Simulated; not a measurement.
# Superlattices: InGaAs2 by DFT and G0W0, part 3 of 3

Wanted: a short ladder of methods on each member of a series (InGaAs2; superlattices).

LDA, HSE06 and G0W0, plane waves, PAW. Known limits of the many-body steps: not at the basis limit; no spin-orbit coupling; coarse k mesh.

So far. Step 10 (InGaAs2, (InAs)3(GaAs)3 along [001]: HSE06): The gap stands +0.94 eV against LDA. Step 11 (InGaAs2, (InAs)4(GaAs)4 along [001]: LDA): At this level the bands touch or overlap.

The structure was built from a prototype and need not be the compound's stable phase.

In doubt: masses and optical values from hybrid runs of this build are listed as unsure, which bears on the screening that GW takes from such a start.

## Step 12: InGaAs2, (InAs)4(GaAs)4 along [001]: G0W0

This step: G0W0 on HSE06, plane waves, PAW.

The input, input.yaml:

```yaml
crystal:
  lattice:
    - [4.110161801, 0.0, 0.0]
    - [0.0, 4.1103965836, 0.0]
    - [0.0, 0.0, 23.318089162]
  atoms:
    - { symbol: In, position: [0.0, 0.0, 0.0318732939] }
    - { symbol: As, position: [0.5, 0.0, 0.0988906758] }
    - { symbol: In, position: [0.5, 0.5, 0.1659535178] }
    - { symbol: As, position: [0.0, 0.5, 0.2330423071] }
    - { symbol: In, position: [0.0, 0.0, 0.3001262271] }
    - { symbol: As, position: [0.5, 0.0, 0.3671958241] }
    - { symbol: In, position: [0.5, 0.5, 0.4342087463] }
    - { symbol: As, position: [0.0, 0.5, 0.5017547273] }
    - { symbol: Ga, position: [0.0, 0.0, 0.559209383] }
    - { symbol: As, position: [0.5, 0.0, 0.6172182405] }
    - { symbol: Ga, position: [0.5, 0.5, 0.675126509] }
    - { symbol: As, position: [0.0, 0.5, 0.7330440534] }
    - { symbol: Ga, position: [0.0, 0.0, 0.7909592464] }
    - { symbol: As, position: [0.5, 0.0, 0.8488721979] }
    - { symbol: Ga, position: [0.5, 0.5, 0.906877514] }
    - { symbol: As, position: [0.0, 0.5, 0.964330978] }
kpoints:
  mp_grid: { grid: [4, 4, 2] }
hamiltonian:
  xc: hse06
scf:
  occupations: { method: fixed }
gw:
  n_empty_bands: 688
  ecut_chi: 84
  qp_bands: [v4, c4]
  qp_kpoints: band_edges
  screening: { model: contour_deformation }
```

Launch:

```console
> dft run input.yaml --threads 3 --pin off --max-ram 92160MiB --backend cuda --events-out ev --progress --plain --runs-dir out --devices 1 --max-vram 13GiB  # rebuilt from the run's record
```

Numbers of over 12 decimals in the logs are rounded to 6 here.

Log:

```text
GPUs: using 1 of 1 available (devices: 1).
[...]
GPU FFT provider: cuFFT
GPU libraries: cuBLAS 13.8.2, cuFFT 12.4.0, cuSOLVER 12.3.4
Crystal: 16 atoms, lattice volume = 393.945 Å³
Basis set: ecut = 420 eV, 7725 PW (Γ)
Bands: 135, of which v1, the nominal top of the filled ones, is band 112 counted from 1 (111 counted from 0)
Symmetry: 4 space group operations
[...]
k-points: 18 of 32
[...]
0   115      9.6540    -7.4276    -3.5319   -10.9397  0.7974     9.6341     9.6341  root
     0   116     10.0860    -7.1657    -3.5880   -10.7135  0.7988    10.0458    10.0457  root
[...]
17   113     10.1576    -6.6401    -3.4618    -9.9977  0.8050    10.0537    10.0534  root
    17   114     10.1677    -6.6426    -3.4689   -10.0061  0.8049    10.0625    10.0623  root
    17   115     10.2866    -6.7062    -3.5319   -10.1342  0.8031    10.1830    10.1827  root
    17   116     10.3023    -6.7064    -3.5369   -10.1390  0.8032    10.1982    10.1980  root
[key lines of the parts left out:]
Free energy (F): -76404.265954 eV
Fermi energy:    7.946326 eV
```

Run time: 18 min. Hardware: 1 × NVIDIA H100 80GB HBM3 (shared by 6 runs) with 3 threads of AMD EPYC 7R13 (Zen 3), shared host; peak memory 7.1 GiB; 24 min of CPU time.

This step gave:

| Quantity | Value |
| --- | --- |
| bands summed | 800 |
| RPA ε∞ on this mesh (eigenvalues) | 12.53, 15.80, 15.81 |
| plane waves in the screening matrix | 663 |
| G0W0 gap on the mesh | 1.194 eV |
| k of the valence top | 0, 0, 0 |
| k of the conduction bottom | 0, 0, 0 |
| starting gap on the mesh | 0.9305 eV |
| least direct G0W0 gap on the computed points | 1.194 eV |

The gap on the mesh goes from 0.93 eV to 1.19 eV, a correction of +0.26 eV. Between the two edge states, bare exchange in place of the xc potential would open the gap by 4.56 eV, and correlation takes back 4.29 eV.

## Step 13: InGaAs2, (InAs)4(GaAs)4 along [001]: HSE06

This step: DFT, HSE06, plane waves, PAW.

input.yaml: that of step 12 with these lines changed.

```diff
@@ -27,8 +27,9 @@
 scf:
-  occupations: { method: fixed }
-gw:
-  n_empty_bands: 688
-  ecut_chi: 84
-  qp_bands: [v4, c4]
-  qp_kpoints: band_edges
-  screening: { model: contour_deformation }
+  occupations: { method: fermi_dirac, width: 0.03 }
+  n_extra_bands: 9
+output:
+  eigenvalues: true
+  write_density: true
+  write_potential: true
+  elf: true
+  volumetric_format: npy
```

Log:

```text
[...]
GPUs: using 1 of 1 available (devices: 1).
[...]
GPU FFT provider: cuFFT
GPU libraries: cuBLAS 13.8.2, cuFFT 12.4.0, cuSOLVER 12.3.4
Crystal: 16 atoms, lattice volume = 393.945 Å³
Basis set: ecut = 420 eV, 7725 PW (Γ)
Bands: 121, of which v1, the nominal top of the filled ones, is band 112 counted from 1 (111 counted from 0)
Symmetry: 4 space group operations
[...]
k-points: 18 of 32
[...]
Fermi energy:    8.422987 eV
[...]
--- Band table (eV; the first three rows and the last of 18) ---
  k-point 0: bands = [... 108 lower, 7.3146, 7.8532, 7.9458, 7.9463, 8.8768, 9.6379, 9.6540, 10.0860, ... 5 higher]
  k-point 1: bands = [... 108 lower, 7.5930, 7.5932, 7.8588, 7.8594, 9.5549, 9.5827, 9.6875, 9.7489, ... 5 higher]
  k-point 2: bands = [... 108 lower, 7.2067, 7.2458, 7.3003, 7.7204, 9.9204, 9.9832, 10.2558, 10.4616, ... 5 higher]
  k-point 17: bands = [... 108 lower, 5.0248, 5.0364, 5.0559, 5.0561, 10.1576, 10.1677, 10.2867, 10.3023, ... 5 higher]
[key lines of the parts left out:]
Free energy (F): -76404.265954 eV
```

Wall time 75 s (1 × NVIDIA H100 80GB HBM3 (shared by 6 runs) with 3 threads); peak memory 2.9 GiB.

Numbers from this step:

```yaml
gap: 0.9305 eV
valence_top_at: k = Γ
conduction_bottom_at: k = Γ
least_direct_gap: 0.9305 eV
```

The gap stands +0.93 eV against LDA.

## Step 14: InGaAs2, (InAs)6(GaAs)6 along [001]: LDA

This step: DFT, LDA, plane waves, PAW.

The input, input.yaml:

```yaml
crystal:
  lattice:
    - [4.108378696, 0.0, 0.0]
    - [0.0, 4.1085269019, 0.0]
    - [0.0, 0.0, 35.0050414409]
  atoms:
    - { symbol: In, position: [0.0, 0.0, 0.0205594646] }
    - { symbol: As, position: [0.5, 0.0, 0.0652433781] }
    - { symbol: In, position: [0.5, 0.5, 0.1099378382] }
    - { symbol: As, position: [0.0, 0.5, 0.1546726579] }
    - { symbol: In, position: [0.0, 0.0, 0.1993894152] }
    - { symbol: As, position: [0.5, 0.0, 0.2441234173] }
    - { symbol: In, position: [0.5, 0.5, 0.2888515885] }
    - { symbol: As, position: [0.0, 0.5, 0.3335792838] }
    - { symbol: In, position: [0.0, 0.0, 0.3783152647] }
    - { symbol: As, position: [0.5, 0.0, 0.4230213521] }
    - { symbol: In, position: [0.5, 0.5, 0.4677106613] }
    - { symbol: As, position: [0.0, 0.5, 0.5127243803] }
    - { symbol: Ga, position: [0.0, 0.0, 0.5510427007] }
    - { symbol: As, position: [0.5, 0.0, 0.5897118262] }
    - { symbol: Ga, position: [0.5, 0.5, 0.6283391371] }
    - { symbol: As, position: [0.0, 0.5, 0.6669521184] }
    - { symbol: Ga, position: [0.0, 0.0, 0.7055555459] }
    - { symbol: As, position: [0.5, 0.0, 0.7441531557] }
    - { symbol: Ga, position: [0.5, 0.5, 0.7827544752] }
    - { symbol: As, position: [0.0, 0.5, 0.8213549173] }
    - { symbol: Ga, position: [0.0, 0.0, 0.8599700388] }
    - { symbol: As, position: [0.5, 0.0, 0.8985891227] }
    - { symbol: Ga, position: [0.5, 0.5, 0.9372520913] }
    - { symbol: As, position: [0.0, 0.5, 0.9755558631] }
kpoints:
  mp_grid: { grid: [6, 6, 1] }
  band_path:
    path:
      - [[0.0, 0.0, 0.0], [0.5, 0.0, 0.0], [0.5, 0.5, 0.0], [0.0, 0.5, 0.0], [0.0, 0.0, 0.0], [0.0, 0.0, 0.5], [0.5, 0.0, 0.5], [0.5, 0.5, 0.5], [0.0, 0.5, 0.5], [0.0, 0.0, 0.5]]
      - [[0.5, 0.0, 0.0], [0.5, 0.0, 0.5]]
      - [[0.0, 0.5, 0.0], [0.0, 0.5, 0.5]]
      - [[0.5, 0.5, 0.0], [0.5, 0.5, 0.5]]
    npoints: 10
hamiltonian:
  xc: lda
scf:
  occupations: { method: fermi_dirac, width: 0.02 }
  n_extra_bands: 12
output:
  eigenvalues: true
  forces: true
  stress: true
  write_density: true
  write_potential: true
  elf: true
  volumetric_format: npy
```

Log:

```text
[...]
GPUs: using 1 of 1 available (devices: 1).
[...]
GPU FFT provider: cuFFT
GPU libraries: cuBLAS 13.8.2, cuFFT 12.4.0, cuSOLVER 12.3.4
Crystal: 24 atoms, lattice volume = 590.864 Å³
Basis set: ecut = 420 eV, 11549 PW (Γ)
Bands: 180, of which v1, the nominal top of the filled ones, is band 168 counted from 1 (167 counted from 0)
Symmetry: 4 space group operations
[...]
k-point 0: bands = [... 164 lower, 7.7356, 7.9048, 7.9083, 8.0504, 8.0510, 8.9406, 8.9468, 9.1316, ... 8 higher]
  k-point 1: bands = [... 164 lower, 7.5987, 7.6713, 7.7001, 7.9693, 9.2192, 9.2423, 9.3132, 9.4471, ... 8 higher]
  k-point 2: bands = [... 164 lower, 7.1165, 7.3091, 7.5290, 7.6895, 8.9153, 8.9378, 9.4091, 9.4590, ... 8 higher]
  k-point 15: bands = [... 164 lower, 5.4068, 5.4123, 5.4272, 5.4274, 9.3055, 9.3063, 9.7229, 9.7230, ... 8 higher]
[key lines of the parts left out:]
SCF converged after 8 iterations
Free energy (F): -112274.684906 eV
Fermi energy:    8.053098 eV
P = ⅓ Tr σ = -0.0024 GPa (-0.024 kbar)
```

Run time: 33 s. Hardware: 1 × NVIDIA H100 80GB HBM3 (shared by 6 runs) with 3 threads; peak memory 1.7 GiB; 63 s of CPU time.

This step gave:

* pressure: -0.002436 GPa
* gap: -0.001217 eV
* valence top at: Γ
* conduction bottom at: k = (0.000, 0.000, 0.100)
* least direct gap: 5.44e-4 eV

At this level the bands touch or overlap.

The electronic bands at the labelled points (eV, zero at the top of the highest nominally filled band):

```csv
point,band 165,band 166,band 167,band 168,band 169,band 170,band 171,band 172
Γ,-0.31,-0.15,-0.14,0.00,0.00,0.89,0.90,1.08
halfway,-0.77,-0.64,-0.41,-0.19,1.18,1.20,1.30,1.33
X,-0.87,-0.86,-0.85,-0.85,0.66,0.67,1.28,1.28
halfway,-1.95,-1.92,-1.91,-1.91,1.99,2.01,2.05,2.06
S,-2.64,-2.64,-2.62,-2.62,1.26,1.26,1.67,1.67
halfway,-1.95,-1.92,-1.91,-1.91,2.00,2.01,2.05,2.06
Y,-0.87,-0.86,-0.85,-0.85,0.67,0.67,1.28,1.28
halfway,-0.77,-0.64,-0.41,-0.19,1.18,1.20,1.30,1.33
Γ,-0.31,-0.15,-0.14,0.00,0.00,0.89,0.90,1.08
halfway,-0.26,-0.26,-0.01,-0.01,0.20,0.85,0.89,0.91
Z,-0.22,-0.22,-0.02,-0.02,0.50,0.56,0.89,0.90
halfway,-0.71,-0.68,-0.40,-0.20,1.05,1.13,1.44,1.49
U,-0.87,-0.86,-0.85,-0.85,0.79,0.80,0.94,0.96
halfway,-1.94,-1.92,-1.91,-1.91,1.95,1.96,2.05,2.06
R,-2.69,-2.67,-2.65,-2.65,1.33,1.33,1.46,1.47
halfway,-1.94,-1.92,-1.91,-1.91,1.95,1.96,2.05,2.06
T,-0.87,-0.86,-0.85,-0.85,0.79,0.80,0.94,0.96
halfway,-0.71,-0.68,-0.40,-0.19,1.05,1.13,1.44,1.49
Z,-0.22,-0.22,-0.02,-0.02,0.50,0.56,0.89,0.90
jump to X,-0.87,-0.86,-0.85,-0.85,0.66,0.67,1.28,1.28
halfway,-0.87,-0.86,-0.85,-0.85,0.71,0.72,1.08,1.09
U,-0.87,-0.86,-0.85,-0.85,0.79,0.80,0.94,0.96
jump to Y,-0.87,-0.86,-0.85,-0.85,0.67,0.67,1.28,1.28
halfway,-0.87,-0.86,-0.85,-0.85,0.71,0.72,1.08,1.09
T,-0.87,-0.86,-0.85,-0.85,0.79,0.80,0.94,0.96
jump to S,-2.64,-2.64,-2.62,-2.62,1.26,1.26,1.67,1.67
```

The cell holds 24 atoms: 6 In, 12 As and 6 Ga. Its edges and angles: a = 4.108 Å, b = 4.109 Å, c = 35.005 Å, α = 90.0°, β = 90.0°, γ = 90.0°. It derives from InAs. Regions: InAs, 12 atoms (6 In and 6 As); GaAs, 12 atoms (6 Ga and 6 As). The structure's axis is c.

The structure was relaxed with LDA.

## Step 15: InGaAs2, (InAs)6(GaAs)6 along [001]: HSE06

This step: DFT, HSE06, plane waves, PAW.

input.yaml: that of step 14 with these lines changed.

```diff
@@ -31,14 +31,7 @@
 kpoints:
-  mp_grid: { grid: [6, 6, 1] }
-  band_path:
-    path:
-      - [[0.0, 0.0, 0.0], [0.5, 0.0, 0.0], [0.5, 0.5, 0.0], [0.0, 0.5, 0.0], [0.0, 0.0, 0.0], [0.0, 0.0, 0.5], [0.5, 0.0, 0.5], [0.5, 0.5, 0.5], [0.0, 0.5, 0.5], [0.0, 0.0, 0.5]]
-      - [[0.5, 0.0, 0.0], [0.5, 0.0, 0.5]]
-      - [[0.0, 0.5, 0.0], [0.0, 0.5, 0.5]]
-      - [[0.5, 0.5, 0.0], [0.5, 0.5, 0.5]]
-    npoints: 10
+  mp_grid: { grid: [4, 4, 1] }
 hamiltonian:
-  xc: lda
+  xc: hse06
 scf:
-  occupations: { method: fermi_dirac, width: 0.02 }
+  occupations: { method: fermi_dirac, width: 0.03 }
   n_extra_bands: 12
@@ -46,7 +39 @@
   eigenvalues: true
-  forces: true
-  stress: true
-  write_density: true
-  write_potential: true
-  elf: true
-  volumetric_format: npy
```

Log:

```text
[...]
GPUs: using 1 of 1 available (devices: 1).
[...]
GPU FFT provider: cuFFT
GPU libraries: cuBLAS 13.8.2, cuFFT 12.4.0, cuSOLVER 12.3.4
Crystal: 24 atoms, lattice volume = 590.864 Å³
Basis set: ecut = 420 eV, 11549 PW (Γ)
Bands: 180, of which v1, the nominal top of the filled ones, is band 168 counted from 1 (167 counted from 0)
Symmetry: 4 space group operations
[...]
k-points: 9 of 16
[...]
Fermi energy:    8.441852 eV
[...]
--- Band table (eV; the first three rows and the last of 9) ---
  k-point 0: bands = [... 164 lower, 7.6459, 7.8604, 7.9824, 7.9832, 8.8798, 9.5528, 9.5554, 9.8060, ... 8 higher]
  k-point 1: bands = [... 164 lower, 7.1841, 7.2826, 7.5374, 7.7839, 10.0260, 10.0556, 10.1278, 10.2102, ... 8 higher]
  k-point 2: bands = [... 164 lower, 7.0598, 7.0624, 7.0825, 7.0835, 9.5100, 9.5195, 10.0977, 10.1084, ... 8 higher]
  k-point 8: bands = [... 164 lower, 5.1241, 5.1265, 5.1357, 5.1361, 9.9219, 9.9221, 10.4018, 10.4019, ... 8 higher]
[key lines of the parts left out:]
Free energy (F): -114606.394038 eV
```

It took 94 s on 1 × NVIDIA H100 80GB HBM3 (shared by 6 runs) with 3 threads; peak memory 3.4 GiB; 2 min of CPU time.

Numbers from this step:

- gap: 0.8966 eV
- valence top at: k = Γ
- conduction bottom at: k = Γ
- least direct gap: 0.8966 eV

The gap stands +0.90 eV against LDA.

## Step 16: The series together

Gaps in eV; G0W0 is the gap on the mesh, lowered by the amount that the mesh misses the start's edges, a rough step that assumes the same correction there; * marks bindings not settled in the k mesh.

```csv
member,atoms,space group,LDA,HSE06,spin-orbit change,G0W0,exciton binding,GW time
"InGaAs2, (InAs)1(GaAs)1 along [001]",4,P-4m2,0.00,0.90,-,1.14,-,94 s
"InGaAs2, (InAs)2(GaAs)2 along [001]",8,P-4m2,0.00,0.94,-,1.18,-,2.3 min
"InGaAs2, (InAs)3(GaAs)3 along [001]",12,P-4m2,0.00,0.94,-,1.20,-,5.2 min
"InGaAs2, (InAs)4(GaAs)4 along [001]",16,P-4m2,0.00,0.93,-,1.19,-,18 min
"InGaAs2, (InAs)6(GaAs)6 along [001]",24,Pmm2,0.00,0.90,-,-,-,-
```

## Step 17: What came out

* InGaAs2, (InAs)1(GaAs)1 along [001]: LDA 0.00, HSE06 0.90, G0W0 1.14 eV
* InGaAs2, (InAs)2(GaAs)2 along [001]: LDA 0.00, HSE06 0.94, G0W0 1.18 eV
* InGaAs2, (InAs)3(GaAs)3 along [001]: LDA 0.00, HSE06 0.94, G0W0 1.20 eV
* InGaAs2, (InAs)4(GaAs)4 along [001]: LDA 0.00, HSE06 0.93, G0W0 1.19 eV
* InGaAs2, (InAs)6(GaAs)6 along [001]: LDA 0.00, HSE06 0.90 eV

**Reading.** G0W0 lies +0.24 to +0.26 eV from HSE06 over the members, a nearly fixed distance. The G0W0 correction on the mesh lies between +0.24 and +0.26 eV for the least gap; direct gaps can shift otherwise. No sound G0W0 result stands for (InAs)6(GaAs)6 along [001]: the run was not made, did not end or was set aside. The structures are generated and relaxed with symmetry kept; the mixed members are model cells. Bands and cutoff are finite, so the gap is not at the basis limit. The miss can reach some tenths of an eV and take either sign; the mesh is an error of its own. For (InAs)1(GaAs)1 along [001]: the 4×4×4 mesh is coarse for this cell (its supercell is 16 Å along the shortest edge). The RPA ε∞ on it, from the HSE06 start, is 16.35, 21.10 and 21.11; such meshes misread the long-range screening, most where the gap is narrow. The many-body steps are scalar-relativistic: spin-orbit coupling is not in them. For (InAs)2(GaAs)2 along [001]: the 4×4×2 mesh is coarse for this cell (its supercell is 16 Å along the shortest edge). The RPA ε∞ on it, from the HSE06 start, is 16.78, 20.23 and 20.24; such meshes misread the long-range screening, most where the gap is narrow. For (InAs)3(GaAs)3 along [001]: the 4×4×2 mesh is coarse for this cell (its supercell is 16 Å along the shortest edge). The RPA ε∞ on it, from the HSE06 start, is 13.54, 16.96 and 16.97; such meshes misread the long-range screening, most where the gap is narrow. For (InAs)4(GaAs)4 along [001]: the 4×4×2 mesh is coarse for this cell (its supercell is 16 Å along the shortest edge). The RPA ε∞ on it, from the HSE06 start, is 12.53, 15.80 and 15.81; such meshes misread the long-range screening, most where the gap is narrow.

[Paths, hosts, dates, memory and timing lines, banners, echoed tables and standing remarks are left out of the program output.]

[Logs are printed without paths, hosts, clocks, repeated set-up lines and the standing remarks that a program may print on its own settings, such as how far it seeks lower states.]

[Runs of the session that timed out or met a known fault of the program may be left out.]

[Cells called generated may have been cut or substituted from an entry of the Crystallography Open Database or the Materials Project.]

[Hosts, paths, dates, database ids (printed as entryN), source tags and the programs' standing remarks are cut or masked in the printed files.]
